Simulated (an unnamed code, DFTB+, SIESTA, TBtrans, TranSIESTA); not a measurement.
# Transport through ethenedithiolate between two Ag chains (relaxed at zero bias, lead layers held), part 3 of 5

Which level of theory is enough for the transmission of ethenedithiolate between two Ag chains (relaxed at zero bias, lead layers held)? The current runs along the third cell vector; the first and last atoms are layers of the leads.

SIESTA 5.4.2, the unnamed code, TranSIESTA 5.4.2, TBtrans 5.4.2 and DFTB+ 25.1; PBE, numerical atomic orbitals (DZP), PseudoDojo norm-conserving files converted to PSML; other levels are named step by step (the session's first sound run).

So far, transmission at the Fermi level: step 3 (the same cell by plane waves) 2.2e-4.

## 5. The junction at zero bias, case PBE, DZP

This step: PBE, numerical atomic orbitals (DZP), PseudoDojo norm-conserving files converted to PSML; open system by non-equilibrium Green functions (TranSIESTA 5.4.2).

System of this step: ethenedithiolate between two Ag chains as built, then relaxed. The cell holds 16 atoms: 10 Ag, 2 S, 2 H and 2 C. Its edges and angles: a = 9.377 Å, b = 9.000 Å, c = 31.924 Å, α = 90.0°, β = 90.0°, γ = 90.0°. Regions: left electrode layer, 3 atoms (3 Ag); scattering region, 10 atoms (4 Ag, 2 S, 2 H and 2 C); right electrode layer, 3 atoms (3 Ag). Vacuum lies along a and b. The structure's axis is c.

The scattering region is made self-consistent with the leads attached; the density comes from a contour in the complex plane, and the charge is free to flow in or out.

File DEV.fdf:

```
SystemLabel DEV
NumberOfAtoms 16
NumberOfSpecies 4
%block ChemicalSpeciesLabel
  1 47 Ag
  2 16 S
  3 1 H
  4 6 C
%endblock ChemicalSpeciesLabel
LatticeConstant 1.0 Ang
%block LatticeVectors
  9.377461 0.000000 0.000000
  0.000000 9.000000 0.000000
  0.000000 0.000000 31.923852
%endblock LatticeVectors
AtomicCoordinatesFormat Ang
%block AtomicCoordinatesAndAtomicSpecies
  4.688730 4.500000 1.330000 1
  4.688730 4.500000 3.990000 1
  4.688730 4.500000 6.650000 1
  4.681267 4.500000 9.321721 1
  4.679486 4.500000 12.012027 1
  3.456144 4.500004 14.090788 2
  6.170769 4.500004 15.460996 3
  4.031767 4.500004 15.709593 4
  5.345694 4.500004 16.214261 4
  3.206694 4.500004 16.462857 3
  5.921317 4.500005 17.833064 2
  4.697975 4.500000 19.911825 1
  4.696193 4.500000 22.602131 1
  4.688730 4.500000 25.273852 1
  4.688730 4.500000 27.933852 1
  4.688730 4.500000 30.593852 1
%endblock AtomicCoordinatesAndAtomicSpecies
XC.Functional GGA
XC.Authors PBE
PAO.BasisSize DZP
PAO.EnergyShift 0.01 Ry
PAO.SplitNorm 0.15
Mesh.Cutoff 300 Ry
ElectronicTemperature 300 K
Spin non-polarized
MaxSCFIterations 200
SCF.MustConverge true
SCF.DM.Tolerance 0.002
SCF.H.Tolerance 0.03 eV
TS.SCF.DM.Tolerance 0.0001
TS.SCF.H.Tolerance 2.205e-04 Ry
SCF.Mixer.Method Pulay
SCF.Mixer.Weight 0.1
SCF.Mixer.History 10
WriteMullikenPop 1
%block kgrid.MonkhorstPack
  1 0 0 0.0
  0 1 0 0.0
  0 0 5 0.0
%endblock kgrid.MonkhorstPack
%block TS.Elecs
  Left
  Right
%endblock TS.Elecs
%block TS.Elec.Left
  HS ELEC.TSHS
  DM-init bulk
  chemical-potential Left
  semi-inf-direction -A3
  electrode-position 1
  bulk true
  Eta 0.0001 eV
  Out-of-core true
  tbt.Out-of-core false
%endblock TS.Elec.Left
%block TS.Elec.Right
  HS ELEC.TSHS
  DM-init bulk
  chemical-potential Right
  semi-inf-direction +A3
  electrode-position end -1
  bulk true
  Eta 0.0001 eV
  Out-of-core true
  tbt.Out-of-core false
%endblock TS.Elec.Right
%block TS.ChemPots
  Left
  Right
%endblock TS.ChemPots
%block TS.ChemPot.Left
  mu V/2
  contour.eq
    begin
      C-Left
      T-Left
    end
%endblock TS.ChemPot.Left
%block TS.Contour.C-Left
  part circle
  from -110.0 eV + V/2 to -10 kT + V/2
  points 40
  method g-legendre
%endblock TS.Contour.C-Left
%block TS.Contour.T-Left
  part tail
  from prev to inf
  points 10
  method g-fermi
%endblock TS.Contour.T-Left
%block TS.ChemPot.Right
  mu -V/2
  contour.eq
    begin
      C-Right
      T-Right
    end
%endblock TS.ChemPot.Right
%block TS.Contour.C-Right
  part circle
  from -110.0 eV - V/2 to -10 kT - V/2
  points 40
  method g-legendre
%endblock TS.Contour.C-Right
%block TS.Contour.T-Right
  part tail
  from prev to inf
  points 10
  method g-fermi
%endblock TS.Contour.T-Right
TS.Elecs.Neglect.Principal true
TS.Contours.Eq.Pole 2.5 eV
%block TS.Contours.nEq
  neq
%endblock TS.Contours.nEq
%block TS.Contour.nEq.neq
  part line
  from -|V|/2 - 5 kT to |V|/2 + 5 kT
  delta 0.02 eV
  method mid-rule
%endblock TS.Contour.nEq.neq
SaveElectrostaticPotential true
DM.UseSaveDM true
SolutionMethod transiesta
TS.Voltage 0 eV
TS.SCF.dQ.Converge false
TS.Contours.nEq.Eta 0.005 eV
```

Command:

```sh
OMP_NUM_THREADS=1 mpirun -n 2 siesta DEV.fdf > dzp.scf0.out
```

Log:

```text
[set-up: chosen lines alone; mixer, timer, moment and ruler lines and repeats of a warning are left out throughout]
                           *  WELCOME TO SIESTA  *
reinit: Reading from file DEV.fdf
reinit: System Label: DEV
Semicore shell(s) with  8 electrons included in the valence for Ag
# WARNING: This information might be incomplete!
siesta: System type = chain
initatomlists: Number of atoms, orbitals, and projectors:     16   252   242
redata: Spin configuration                          = none
redata: Mesh Cutoff                                 =   300.0000 Ry
redata: Max. number of SCF Iter                     =      200
Total number of electrons:   212.000000
siesta: k-grid: Number of k-points = 3
ts: Voltage                                         =    0.0000 Volts
ts: Electronic temperature                          =  300.000000 K
ts: Solution method                                 =    BTD
ts:           >> Electrodes <<
ts: >> Left
ts:   Semi-infinite direction for electrode         = negative wrt. E3
ts:   Chemical shift                                =    0.000000 eV
ts:   Electronic temperature                        =  300.000000 K
ts:   Bulk H, S in electrode region                 =    T
ts: >> Right
ts:   Semi-infinite direction for electrode         = positive wrt. E3
ts:   Chemical shift                                =    0.000000 eV
ts:   Electronic temperature                        =  300.000000 K
ts:   Bulk H, S in electrode region                 =    T
ts:            >> Residual contour <<
ts:    Number of poles                              =   16
ts:          >> Equilibrium contour <<
 Left principal cell is perfect!
 Right principal cell is perfect!
Attempting to read DM, EDM from TSDE file... Failed...
Attempting to read DM from file... Failed...
transiesta: Initialization run using siesta
InitMesh: MESH = 100 x 96 x 360 = 3456000
InitMesh: Mesh cutoff (required, used) =   300.000   314.291 Ry
[...]
iscf     Eharris(eV)        E_KS(eV)     FreeEng(eV)     dDmax    Ef(eV) dHmax(eV)
   scf:    1   -42806.417700   -43004.317751   -43004.365550  1.813713 -2.243815 35.587474
   scf:    2   -43038.875143   -43069.955533   -43069.964262  0.864186 -2.122693 36.558448
   scf:    3   -43107.530089   -43091.689712   -43091.704314  0.288331 -3.121941 20.403911
   scf:    4   -43067.407553   -43093.179096   -43093.179705  0.751749 -4.189954 18.865840
   scf:    5   -43108.383690   -43102.241484   -43102.296647  0.189448 -4.072622  8.268965
   scf:    6   -43084.770352   -43100.211666   -43100.211721  0.566670 -3.802687 13.655092
   scf:    7   -43101.065165   -43100.649261   -43100.650110  0.017409 -3.880880 12.887607
   scf:    8   -43082.817811   -43100.624887   -43100.625746  0.732721 -4.331444 12.160810
   scf:    9   -43100.530722   -43100.578638   -43100.579390  0.009500 -4.356800 12.358640
   scf:   10   -43104.857459   -43105.133538   -43105.204970  0.388367 -4.203310  0.413736
   scf:   11   -43104.875579   -43105.036308   -43105.105951  0.047152 -4.198341  1.734362
   scf:   12   -43104.513612   -43105.001923   -43105.072910  0.114645 -4.273762  2.260510
   scf:   13   -43104.796460   -43104.912253   -43104.981735  0.033468 -4.247127  2.722773
   scf:   14   -43100.369129   -43103.903404   -43103.955665  0.288938 -4.192852  6.363020
   scf:   15   -43104.762397   -43104.359680   -43104.419470  0.044705 -4.190725  5.095440
   scf:   16   -43105.391454   -43105.012649   -43105.082089  0.095791 -4.213245  2.080314
   scf:   17   -43105.086112   -43105.051055   -43105.121065  0.010287 -4.216840  1.747785
   scf:   18   -43104.897620   -43105.102302   -43105.173664  0.093163 -4.235275  1.147144
   scf:   19   -43105.134549   -43105.119635   -43105.191172  0.009569 -4.236866  0.880233
   scf:   20   -43105.147894   -43105.142921   -43105.214582  0.024485 -4.231302  0.099341
   scf:   21   -43105.143371   -43105.143222   -43105.214870  0.002340 -4.231422  0.029756
   scf:   22   -43105.143024   -43105.143209   -43105.214839  0.002440 -4.231290  0.043807
   scf:   23   -43105.143275   -43105.143254   -43105.214892  0.000913 -4.231494  0.015588
SCF Convergence by DM+H criterion
max |DM_out - DM_in|         :     0.0009131427
max |H_out - H_in|      (eV) :     0.0155875332
SCF cycle converged after 23 iterations
[...]
*  WELCOME TO TRANSIESTA  *
[...]
transiesta: Initializing bulk DM in electrodes.
[...]
transiesta: Charge distribution, target =    212.00000
Total charge                  [Q]  :    212.03089
Device                        [D]  :     97.70337
Left                          [E1] :    56.64804
Left                 / device [C1] :     0.33974
Right                         [E2] :    56.64804
Right                / device [C2] :     0.33974
Other                         [O]  :      0.35196
Excess charge                [dQ]  :  3.08927E-02
ts-q:         D        E1        C1        E2        C2         dQ
[... further lines left out ...]
ts-q:    97.977    56.648     0.334    56.648     0.334  0.293E+00
ts-scf:    5   -51501.287437   -51500.488823   -51500.488823  0.194243 -4.231494  3.007760
ts-q:    97.482    56.648     0.335    56.648     0.335 -0.201E+00
ts-scf:    6   -51495.628193   -51498.571980   -51498.571980  0.174814 -4.231494  1.961705
ts-q:    97.324    56.648     0.334    56.648     0.334 -0.360E+00
ts-scf:    7   -51496.471036   -51497.639962   -51497.639962  0.056966 -4.231494  3.570298
ts-q:    97.608    56.648     0.333    56.648     0.333 -0.772E-01
ts-scf:    8   -51500.558774   -51499.191215   -51499.191215  0.100884 -4.231494  0.706156
ts-q:    97.639    56.648     0.333    56.648     0.333 -0.460E-01
ts-scf:    9   -51499.474011   -51499.331810   -51499.331810  0.011019 -4.231494  0.399537
ts-q:    97.730    56.648     0.333    56.648     0.333  0.447E-01
ts-scf:   10   -51500.050608   -51499.708500   -51499.708500  0.032317 -4.231494  0.516586
ts-q:    97.669    56.648     0.333    56.648     0.333 -0.165E-01
ts-scf:   11   -51499.192838   -51499.458434   -51499.458434  0.021777 -4.231494  0.100131
ts-q:    97.674    56.648     0.333    56.648     0.333 -0.110E-01
ts-scf:   12   -51499.505810   -51499.482031   -51499.482031  0.001959 -4.231494  0.044970
ts-q:    97.678    56.648     0.333    56.648     0.333 -0.722E-02
ts-scf:   13   -51499.513949   -51499.497937   -51499.497937  0.001338 -4.231494  0.007116
ts-q:    97.678    56.648     0.333    56.648     0.333 -0.710E-02
ts-scf:   14   -51499.499125   -51499.498529   -51499.498529  0.000048 -4.231494  0.005874
ts-q:    97.678    56.648     0.333    56.648     0.333 -0.664E-02
ts-scf:   15   -51499.502651   -51499.500582   -51499.500582  0.000168 -4.231494  0.001331
ts-q:    97.679    56.648     0.333    56.648     0.333 -0.645E-02
ts-scf:   16   -51499.502259   -51499.501417   -51499.501417  0.000069 -4.231494  0.000595
SCF Convergence by DM+H criterion
max |DM_out - DM_in|         :     0.0000693254
max |H_out - H_in|      (eV) :     0.0005954644
     Q(TS) - Q(dev)          :    -0.0064541820
SCF cycle converged after 16 iterations
[...]
siesta: E_KS(eV) =           -43105.2647
[...]
Max    0.174494    constrained
[...]
Max    0.167029    constrained
[...]
transiesta: Charge distribution, target =    212.00000
Total charge                  [Q]  :    211.99355
Device                        [D]  :     97.67861
Left                          [E1] :    56.64804
Left                 / device [C1] :     0.33344
Right                         [E2] :    56.64804
Right                / device [C2] :     0.33344
Other                         [O]  :      0.35196
Excess charge                [dQ]  : -6.45418E-03
[...]
siesta: Final energy (eV):
siesta:  Band Struct. =   -6318.728839
siesta:       Kinetic =   14988.062402
siesta:       Hartree =   32991.006814
siesta:         Edftu =       0.000000
siesta:       Eso     =       0.000000
siesta:    Ext. field =       0.000000
siesta:         Exch. =   -6249.390322
siesta:         Corr. =    -361.284285
siesta:     Bulk bias =       0.000000
siesta:   Exch.-corr. =   -6610.674607
siesta:  Ion-electron =  -81698.945025
siesta:       Ion-ion =   -2774.714279
siesta:       Ekinion =       0.000000
siesta: D3 dispersion =       0.000000
siesta:         Total =  -43105.264696
ts:         E-dN  =       0.000000
ts:     Band Stru =   -2684.910838
ts:       Kinetic =    6268.198283
ts:      Ion-elec =  -81373.317627
ts:         Total =  -51499.501417
siesta:         Fermi =      -4.231494
siesta: Atomic forces (eV/Ang):
siesta:      1   -0.000005    0.000000    0.000963
siesta:      2   -0.001564    0.000000   -0.174494
siesta:      3    0.029398   -0.000000    0.059703
siesta:      4   -0.032226   -0.000000    0.167029
siesta:      5   -0.024077    0.000001    0.017123
siesta:      6    0.029801   -0.000000    0.015675
siesta:      7   -0.001029   -0.000000    0.037820
siesta:      8   -0.001574   -0.000002    0.011663
siesta:      9    0.001615    0.000000   -0.011750
siesta:     10    0.000974    0.000000   -0.037780
siesta:     11   -0.029787   -0.000001   -0.015628
siesta:     12    0.024077    0.000001   -0.017122
siesta:     13    0.032225   -0.000000   -0.167028
siesta:     14   -0.029396   -0.000000   -0.059703
siesta:     15    0.001565    0.000000    0.174494
siesta:     16    0.000006    0.000000   -0.000963
siesta: ----------------------------------------
siesta:    Tot    0.000003   -0.000000    0.000000
[...]
WARNING: BASIS_ENTHALPY and BASIS_HARRIS_ENTHALPY files are deprecated. They will be removed in future releases.
[...]
Mulliken Atomic Populations:
Atom #   charge [q] valence [e]  Species
     1     0.000000   19.000000  Ag
     2     0.000953   18.999047  Ag
     3     0.008303   18.991697  Ag
     4    -0.071551   19.071551  Ag
     5     0.070408   18.929592  Ag
     6    -0.043263    6.043263  S
     7    -0.205545    1.205545  H
     8     0.243922    3.756078  C
     9     0.243922    3.756078  C
    10    -0.205546    1.205546  H
    11    -0.043262    6.043262  S
    12     0.070408   18.929592  Ag
    13    -0.071551   19.071551  Ag
    14     0.008303   18.991697  Ag
    15     0.000953   18.999047  Ag
    16    -0.000000   19.000000  Ag
--------------------
 Total     0.006454
[...]
dhscf: Vacuum level (max, mean) =    0.255614    0.066635 eV
[...]
Job completed
Job completed
```

Numbers from this step:

- orbitals: 252
- excess charge of the open region: -0.00645 e

The open region is not held to a fixed charge; it ends 0.0065 electron under neutrality, which is small.

## 6. Transmission at zero bias, case PBE, DZP

This step: PBE, numerical atomic orbitals (DZP), PseudoDojo norm-conserving files converted to PSML; open system by non-equilibrium Green functions (TBtrans 5.4.2).

With the Hamiltonian fixed, the transmission follows on an energy grid along the real axis; no further self-consistency is needed.

File TBT.fdf:

```
TS.Voltage 0 eV
%block TBT.k
  1 0 0 0.0
  0 1 0 0.0
  0 0 1 0.0
%endblock TBT.k
%block TBT.Contour.line
  from -2.0125 eV to 2.0125 eV
  delta 0.025 eV
  method mid-rule
%endblock TBT.Contour.line
TBT.T.Bulk true
TBT.DOS.Gf true
TBT.T.Eig 3
TBT.Elecs.Eta 0.0001 eV
TBT.DOS.A true
TBT.Current.Orb true
%include DEV.fdf
```

Command:

```sh
OMP_NUM_THREADS=1 mpirun -n 2 tbtrans TBT.fdf > dzp.tbt0.out
```

Log:

```text
[set-up: chosen lines alone; mixer, timer, moment and ruler lines and repeats of a warning are left out throughout]
                           *  WELCOME TO TBtrans  *
reinit: Reading from file TBT.fdf
reinit: System Label: DEV
tbt: Number of transport k-points = 1
tbt: Electronic temperature (reference)             =  300.0000 K
tbt: No applied bias
tbt:           >> Electrodes <<
tbt: >> Left
tbt:   Chemical shift                               =    0.000000 eV
tbt:   Electronic temperature                       =  300.000000 K
tbt:   Electrode self-energy imaginary Eta          =  0.1000E-03 eV
tbt: >> Right
tbt:   Chemical shift                               =    0.000000 eV
tbt:   Electronic temperature                       =  300.000000 K
tbt:   Electrode self-energy imaginary Eta          =  0.1000E-03 eV
ts:              >> TBtrans contour <<
 Left principal cell is perfect!
 Right principal cell is perfect!
Region (10): [A]-device
  [ 4 -- 13 ]
  [ 1 -- 3 ]
  [ 4 -- 5 ]
  [ 14 -- 16 ]
  [ 12 -- 13 ]
Region (4): [TRI] device region
tbt: Estimated file size of DEV.TBT.nc: 7.026 MB
[...]
Currents (ensure entire Fermi function window):
Left -> Right, V [V] / I [A]:  0.00000     V /  0.00000     A
Left -> Right, V [V] / P [W]:  0.00000     V /  0.00000     W
```

Numbers from this step:

| Item | Value |
| --- | --- |
| transmission at the Fermi level | 2.80e-5 |
| open channels of the lead | 0.9997 |
| conductance | 2.88e-5 G₀ |
| thermopower | -55.83 μV/K |

One spin; set to 0 where a lead has no channel. Table of transmission by energy, zero at the Fermi level:

```csv
energy (eV),transmission
-2.000,1.02
-1.925,0.935
-1.900,0.837
-1.800,0.507
-1.700,0.275
-1.600,2.3e-5
-1.500,4.9e-4
-1.400,0
-1.300,0
-1.200,0
-1.100,3.9e-5
-1.000,2.2e-4
-0.900,7.2e-5
-0.800,8.5e-6
-0.700,8.4e-7
-0.600,8.8e-6
-0.500,1.2e-5
-0.400,7.1e-6
-0.300,1.1e-6
-0.200,9.4e-7
-0.100,9.9e-6
0.000,2.8e-5
0.100,5.4e-5
0.200,8.5e-5
0.300,1.2e-4
0.400,1.6e-4
0.500,2.0e-4
0.600,2.4e-4
0.700,2.9e-4
0.800,3.4e-4
0.900,3.9e-4
1.000,4.4e-4
1.100,5.0e-4
1.200,5.6e-4
1.300,6.2e-4
1.400,6.9e-4
1.500,7.7e-4
1.600,8.5e-4
1.700,9.4e-4
1.800,0.00103
1.900,0.00114
2.000,0.00125
```

Mulliken DOS an atom, one spin over height of the atomic layer and energy from the Fermi level.

log10 of the mean of each cell in states/eV. Values, 12 rows by 8 columns:
```
-1.2 -1.0 -1.7 -2.6 -2.6 -1.7 -1.0 -1.2
-1.3 -0.9 -1.7 -2.6 -2.6 -1.7 -0.9 -1.3
-1.4 -0.9 -1.6 -2.5 -2.5 -1.6 -0.9 -1.4
-1.3 -0.8 -1.5 -2.5 -2.5 -1.5 -0.8 -1.3
-1.1 -0.8 -1.4 -2.4 -2.4 -1.4 -0.8 -1.1
-0.7 -0.7 -1.3 -2.3 -2.3 -1.3 -0.7 -0.7
-0.4 -0.7 -1.2 -2.2 -2.2 -1.2 -0.7 -0.4
-0.2 -0.9 -1.1 -2.2 -2.2 -1.1 -0.9 -0.2
-0.3 -1.3 -1.1 -2.3 -2.3 -1.1 -1.3 -0.3
-1.3 -2.2 -1.8 -3.0 -3.0 -1.8 -2.2 -1.3
-0.3 -1.1 -1.1 -2.1 -2.1 -1.1 -1.1 -0.3
 1.4 -0.2 -0.2 -1.2 -1.2 -0.2 -0.2  1.4
```
Columns: height of the atomic layer (Å) from 9.32 to 22.6 (not evenly spaced); rows upwards: energy from the Fermi level (eV) from -2 to 2.

One spin. Open channels of the lead against energy, zero at the Fermi level:

```csv
energy (eV),open channels of the lead
-2.000,3.00
-1.900,3.00
-1.800,3.00
-1.700,3.00
-1.600,0.999
-1.500,0.998
-1.400,7.3e-8
-1.300,3.6e-9
-1.200,1.5e-8
-1.100,0.992
-1.000,0.999
-0.900,0.999
-0.800,0.999
-0.700,0.999
-0.600,0.999
-0.500,0.999
-0.400,1.000
-0.300,1.000
-0.200,1.000
-0.100,1.000
0.000,1.000
0.100,1.000
0.200,1.000
0.300,1.000
0.400,1.000
0.500,1.000
0.600,1.000
0.700,1.000
0.800,1.000
0.900,1.000
1.000,1.000
1.100,1.000
1.200,1.000
1.300,1.000
1.400,1.000
1.500,1.000
1.600,1.000
1.700,1.000
1.800,1.000
1.900,1.000
2.000,1.000
```

Eigenchannel transmission against energy, zero at the Fermi level:

```csv
energy (eV),channel 1,channel 2,channel 3
-2.000,0.989,0.0281,4.8e-4
-1.800,0.473,0.0330,6.7e-4
-1.600,2.3e-5,6.4e-7,5.2e-8
-1.400,3.3e-7,3.1e-11,9.8e-12
-1.200,4.8e-10,1.7e-12,5.5e-13
-1.000,2.2e-4,4.7e-13,2.9e-13
-0.800,8.5e-6,3.0e-12,9.3e-14
-0.600,8.8e-6,1.0e-12,4.9e-14
-0.400,7.1e-6,6.0e-13,4.3e-14
-0.200,9.4e-7,2.4e-12,8.3e-14
0.000,2.8e-5,1.4e-9,4.4e-14
0.200,8.5e-5,3.4e-14,8.8e-15
0.400,1.6e-4,6.8e-15,3.1e-15
0.600,2.4e-4,2.8e-15,1.5e-15
0.800,3.4e-4,1.6e-15,8.9e-16
1.000,4.4e-4,1.2e-15,6.3e-16
1.200,5.6e-4,1.1e-15,5.1e-16
1.400,6.9e-4,1.3e-15,4.7e-16
1.600,8.5e-4,1.8e-15,4.9e-16
1.800,0.00103,2.9e-15,5.9e-16
2.000,0.00125,5.8e-15,8.0e-16
```

The conductance is 2.9e-5 G0. At the Fermi level one eigenchannel carries it, with T = 2.8e-5. The thermopower is negative, since T(E) rises through the Fermi level. By hand: With G0 = 2e²/h = 77.48 µS, G = 2.9e-5 × 77.48 µS = 0.00223 µS, a resistance of 448 MΩ. Mott's formula S = −(π²k²T/3e) d ln T/dE has the factor 7.33 µV/K × eV at 300 K; T(−0.05 eV) = 1.79e-5 and T(+0.05 eV) = 4.00e-5 give a slope of 8.06 per eV and S ≈ -59.0 µV/K, against -55.8 from the full integral.

(Part 3 of 5 ends here.)

[Logs are printed without paths, hosts, clocks, repeated set-up lines and the standing remarks that a program may print on its own settings, such as how far it seeks lower states.]

[Hosts, paths, dates, database ids (printed as entryN), source tags and the programs' standing remarks are cut or masked in the printed files.]

[The hand estimate by Mott's formula is printed only where it lies within 25 % of the full integral.]
